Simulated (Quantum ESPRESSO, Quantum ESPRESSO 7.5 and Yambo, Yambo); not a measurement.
# Excitons of SnS (puckered monolayer (GeS type)) on ever denser meshes

Aim: follow the lowest exciton of SnS (puckered monolayer (GeS type)) as the mesh is refined.

Main program and level: Quantum ESPRESSO 7.5 and Yambo 5.3.0; PBE and many-body steps on it, plane waves.

## Step 1: The starting structure

The cell holds 4 atoms: 2 Sn and 2 S. Cell: a = 4.294 Å, b = 4.084 Å, c = 14.000 Å, α = 90.0°, β = 90.0°, γ = 90.0°. Vacuum lies along c.

The structure was relaxed with PBE. The runs that relaxed it are not among those shown.

## Step 2: Empty states on the mesh, 6×6×1 mesh, 97 bands

This step: Quantum ESPRESSO 7.5; DFT, PBE, plane waves, norm-conserving pseudopotentials.

The sums over transitions need many empty states on a uniform mesh; this step solves for them.

Contents of pw.in:

```
&control
  calculation = 'nscf'
  prefix = 'x'
  outdir = 'o'
  pseudo_dir = 'pseudo'
/
&system
  ibrav = 0
  nat = 4
  ntyp = 2
  ecutwfc = 84.0
  nbnd = 97
  force_symmorphic = .true.
/
&electrons
  conv_thr = 1e-9
  electron_maxstep = 80
  diago_full_acc = .true.
  diago_thr_init = 5e-6
/
ATOMIC_SPECIES
  Sn 118.71 Sn.upf
  S 32.06 S.upf
CELL_PARAMETERS angstrom
  4.2937521370 0.0000000000 0.0000000000
  0.0000000000 4.0838633490 0.0000000000
  0.0000000000 0.0000000000 14.0000000000
ATOMIC_POSITIONS crystal
  Sn 0.0878354805 0.0000000000 0.6015518218
  S 0.5121645194 0.5000000000 0.5825082115
  Sn 0.5878354805 0.5000000000 0.3984499430
  S 0.0121645194 0.0000000000 0.4174935532
K_POINTS automatic
  6 6 1 0 0 0
```

Started as:

```bash
$ OMP_NUM_THREADS=1 mpirun -n 8 pw.x -nk 4 -in pw.in > pw.out
```

The log of the run:

```text
Program PWSCF v.7.5 starts

     This program is part of the open-source Quantum ESPRESSO suite
     for quantum simulation of materials; please cite
         "P. Giannozzi et al., J. Phys.:Condens. Matter 21 395502 (2009);
         "P. Giannozzi et al., J. Phys.:Condens. Matter 29 465901 (2017);
         "P. Giannozzi et al., J. Chem. Phys. 152 154105 (2020);
     in publications or presentations arising from this work. More details at

     Atomic positions and unit cell read from directory:
     o/x.save/

     Message from routine setup:
[...]
-128.1788-128.1787 -83.9719 -83.9719 -83.9699 -83.9699 -83.9096 -83.9095
[...]
21.1751  21.6495  21.8892  22.0086  22.2960  22.6466  22.6809  22.8323
    22.9233  23.2130  23.5583  23.6366  23.7185  24.2198  24.7347  24.7463
    25.1570

          k = 0.0000-0.5257 0.0000 ( 21534 PWs)   bands (ev):

     [... further k-points ...]

     highest occupied, lowest unoccupied level (ev):     0.7166    2.5521

     XML data file, pseudopotentials, collected wavefunctions

=------------------------------------------------------------------------------=
   JOB DONE.
=------------------------------------------------------------------------------=
```

Run time: 35 s. Hardware: 8 MPI ranks of Arm Neoverse V2, shared host; peak memory 1.3 GiB.

Numbers from this step:

| Quantity | Value |
| --- | --- |
| gap | 1.835 eV |
| k of the valence top | 0.3333, 0, 0 |
| k of the conduction bottom | 0, 0, 0 |
| least direct gap | 1.902 eV |
| k points computed | 16 |
| lowest point of the top converged band, above the valence top | 23.67 eV |

On this mesh the gap is 1.835 eV.

The density comes from a self-consistent run that is not shown.

## Step 3: Conversion and set-up

This step: Yambo 5.3.0; conversion and set-up on PBE, plane waves, norm-conserving pseudopotentials.

The states are converted to the many-body program's format and the q mesh is built.

Started as:

```bash
$ (cd o/x.save; p2y > p2y.log; mv SAVE ../..); yambo > setup.log
```

The log of the run:

```text
 Yambo, version 5.3.0

 [02] CORE Variables Setup
 =========================

  [02.01] Unit cells
  ==================

  Cell kind             :  Unknown
  Atoms in the cell     :  Sn  S
  number of Sn atoms    :  2
  number of S  atoms    :  2

  List of atomic masses
  Mass of Sn    :  118.7100
  Mass of S     :  32.06000

  List of atomic coordinates    : [cc]
  Sn1       :   0.71270   0.00000  15.91475  order 1
  Sn2       :   4.76971   3.85869  10.54146  order 3
  S1       :   4.15571   3.85869  15.41093  order 2
  S2       :   0.09870   0.00000  11.04528  order 4

[...]
K/Q-points units:
 rlu = crystal or reduced units; cc = cartesian coordinates; iku = interal k-units

 Q [ 1]         [rlu]:  0.000000  0.000000  0.000000
 Q [ 2]         [rlu]:  0.000000  0.166667  0.000000
 Q [ 3]         [rlu]:  0.000000  0.333333  0.000000
[...]
Q [ 8]         [rlu]:  0.166667 -0.500000  0.000000
 Q [ 9]         [rlu]:  0.333333  0.000000  0.000000
 Q [10]         [rlu]:  0.333333  0.166667  0.000000
     [... 4 further rows ...]
 Q [15]         [rlu]: -0.500000  0.333333  0.000000
 Q [16]         [rlu]: -0.500000 -0.500000  0.000000

  [03.01] X indexes
  =================

   [03.01.01] Sigma indexes
   ========================

 [06] Game Over & Game summary
```

## Step 4: Screening and self-energy, 6×6×1 mesh, 97 bands, screening to 88.4 eV

Now the one-shot GW correction: screening in the RPA, then the self-energy of the levels asked for.

This step: G0W0 on PBE, plane waves, norm-conserving pseudopotentials.

Contents of gw1.in:

```
HF_and_locXC
gw0
dyson
ppa
em1d
rim_cut
rim_w
RandQpts= 3000000
RandGvec= 100 RL
CUTGeo= "slab z"
RandGvecW= 9 RL
EXXRLvcs= 84 Ry
VXCRLvcs= 336 Ry
Chimod= "HARTREE"
% BndsRnXp
 1 | 97 |
%
NGsBlkXp= 6.5 Ry
% LongDrXp
 1 | 1 | 0 |
%
% GbndRnge
 1 | 97 |
%
DysSolver= "n"
ExtendOut
PPAPntXp= 27.21138 eV
% QPkrange
 9 | 9 | 27 | 30 |
 1 | 1 | 27 | 30 |
%
```

Started as:

```bash
$ OMP_NUM_THREADS=2 mpirun -n 4 yambo -F gw1.in -J gw1 -C gw1 > gw1.log
```

The log of the run:

```text
 Yambo, version 5.3.0

 [02] CORE Variables Setup
 =========================

  [... cell, symmetries and grids as in the set-up ...]

  [02.05] Energies & Occupations
  ==============================

  [X] === General ===
  [X] Electronic Temperature                        :  0.000000  0.000000 [eV K]
  [X] Bosonic    Temperature                        :  0.000000  0.000000 [eV K]
  [X] Finite Temperature mode                       : no
  [X] El. density                                   :  0.22811E+24 [cm-3]
[...]
QP @ state[ 1 ] b range                          :  27  30
  QP @ state[ 2 ] K range                          :   9   9
  QP @ state[ 2 ] b range                          :  27  30
  GF energies kind                                 : Perdew, Burke & Ernzerhof(X)+Perdew, Burke & Ernzerhof(C)
  GF WF`s kind                                     : Perdew, Burke & Ernzerhof(X)+Perdew, Burke & Ernzerhof(C)
  Xs energies kind                                 : Perdew, Burke & Ernzerhof(X)+Perdew, Burke & Ernzerhof(C)
  Xs WF`s kind                                     : Perdew, Burke & Ernzerhof(X)+Perdew, Burke & Ernzerhof(C)

 [14] Game Over & Game summary
```

This step gave:

| Property | Result |
| --- | --- |
| G0W0 gap on the points computed | 2.634 eV |
| starting gap on the mesh | 1.835 eV |
| k of the valence top | 0.3333, 0, 0 |
| k of the conduction bottom | 0, 0, 0 |
| least direct G0W0 gap on the computed points | 2.832 eV |

The gap on the mesh goes from 1.84 eV to 2.63 eV, a correction of +0.80 eV.

The gap opens by 0.799 eV; the next steps shift the empty bands rigidly by 0.930 eV, the correction at the start's least direct gap. The exciton steps add spin-orbit coupling, which this shift does not hold.

## Step 5: Empty states on the mesh, 6×6×1 mesh, 114 bands

This step: Quantum ESPRESSO 7.5; DFT, PBE with spin-orbit coupling, plane waves, norm-conserving pseudopotentials.

Changes to pw.in since step 2:

```diff
@@ -11,4 +11,6 @@
   ecutwfc = 84.0
-  nbnd = 97
+  nbnd = 114
   force_symmorphic = .true.
+  noncolin = .true.
+  lspinorb = .true.
 /
```

Started as:

```bash
$ OMP_NUM_THREADS=1 mpirun -n 8 pw.x -nk 4 -in pw.in > pw.out
```

The log of the run:

```text
[banner, memory and clock lines left out]
Program PWSCF v.7.5 starts

     Atomic positions and unit cell read from directory:
     o/x.save/

     Message from routine setup:
     using ibrav=0 with symmetry is DISCOURAGED, use correct ibrav instead

     bravais-lattice index     =            0
     lattice parameter (alat)  =       8.1140  a.u.
     unit-cell volume          =    1656.6578 (a.u.)^3
     number of atoms/cell      =            4
     number of atomic types    =            2
     number of electrons       =        56.00
[...]
[... 3 further rows ...]
[...]
14.1379  14.1540

          k = 0.0000 0.3505 0.0000 ( 21546 PWs)   bands (ev):

  -128.0645-128.0645-128.0644-128.0644 -89.1151 -89.1151 -89.1150 -89.1150
[...]
7.9833   7.9835   8.0459   8.0560   8.3237   8.3635   9.1756   9.1941
     [... 3 further rows ...]
    14.2867  14.4162  14.4304  14.4516  14.6565  14.7522  14.7876  14.7983
    14.9340  14.9492

          k = 0.0000-0.5257 0.0000 ( 21534 PWs)   bands (ev):

     [... further k-points ...]

     highest occupied, lowest unoccupied level (ev):     0.7172    2.4909

     XML data file, pseudopotentials, collected wavefunctions
```

The job ended after 95 s (8 MPI ranks; peak memory 2.4 GiB; 13 min of CPU time).

This step gave:

| Property | Result |
| --- | --- |
| gap | 1.774 eV |
| k of the valence top | 0.3333, 0, 0 |
| k of the conduction bottom | 0, 0.3333, 0 |
| least direct gap | 1.854 eV |
| k points computed | 16 |
| lowest point of the top converged band, above the valence top | 13.44 eV |

On this mesh the gap is 1.774 eV.

The density comes from a self-consistent run that is not shown, made with spin-orbit coupling and fully relativistic files.

## Step 6: Conversion and set-up

This step: Yambo 5.3.0; conversion and set-up on PBE with spin-orbit coupling, plane waves, norm-conserving pseudopotentials.

Started as:

```bash
$ (cd o/x.save; p2y > p2y.log; mv SAVE ../..); yambo > setup.log
```

The log of the run:

```text
 Yambo, version 5.3.0

 [02] CORE Variables Setup
 =========================

  [02.01] Unit cells
  ==================

  Cell kind             :  Unknown
  Atoms in the cell     :  Sn  S
  number of Sn atoms    :  2
  number of S  atoms    :  2

  List of atomic masses
  Mass of Sn    :  118.7100
  Mass of S     :  32.06000

  List of atomic coordinates    : [cc]
  Sn1       :   0.71270   0.00000  15.91475  order 1
  Sn2       :   4.76971   3.85869  10.54146  order 3
  S1       :   4.15571   3.85869  15.41093  order 2
  S2       :   0.09870   0.00000  11.04528  order 4

[...]
K/Q-points units:
 rlu = crystal or reduced units; cc = cartesian coordinates; iku = interal k-units

 Q [ 1]         [rlu]:  0.000000  0.000000  0.000000
 Q [ 2]         [rlu]:  0.000000  0.166667  0.000000
 Q [ 3]         [rlu]:  0.000000  0.333333  0.000000
[...]
Q [ 8]         [rlu]:  0.166667 -0.500000  0.000000
 Q [ 9]         [rlu]:  0.333333  0.000000  0.000000
 Q [10]         [rlu]:  0.333333  0.166667  0.000000
     [... 4 further rows ...]
 Q [15]         [rlu]: -0.500000  0.333333  0.000000
 Q [16]         [rlu]: -0.500000 -0.500000  0.000000

  [03.01] X indexes
  =================

   [03.01.01] Sigma indexes
   ========================

 [06] Game Over & Game summary
```

[end of part 1 of 3]

[Paths, hosts, dates, memory and timing lines, banners, echoed tables and standing remarks are left out of the program output.]

[Logs are printed without paths, hosts, clocks, repeated set-up lines and the standing remarks that a program may print on its own settings, such as how far it seeks lower states.]

[Runs of the session that timed out or met a known fault of the program may be left out.]

[Hosts, paths, dates, database ids (printed as entryN), source tags and the programs' standing remarks are cut or masked in the printed files.]
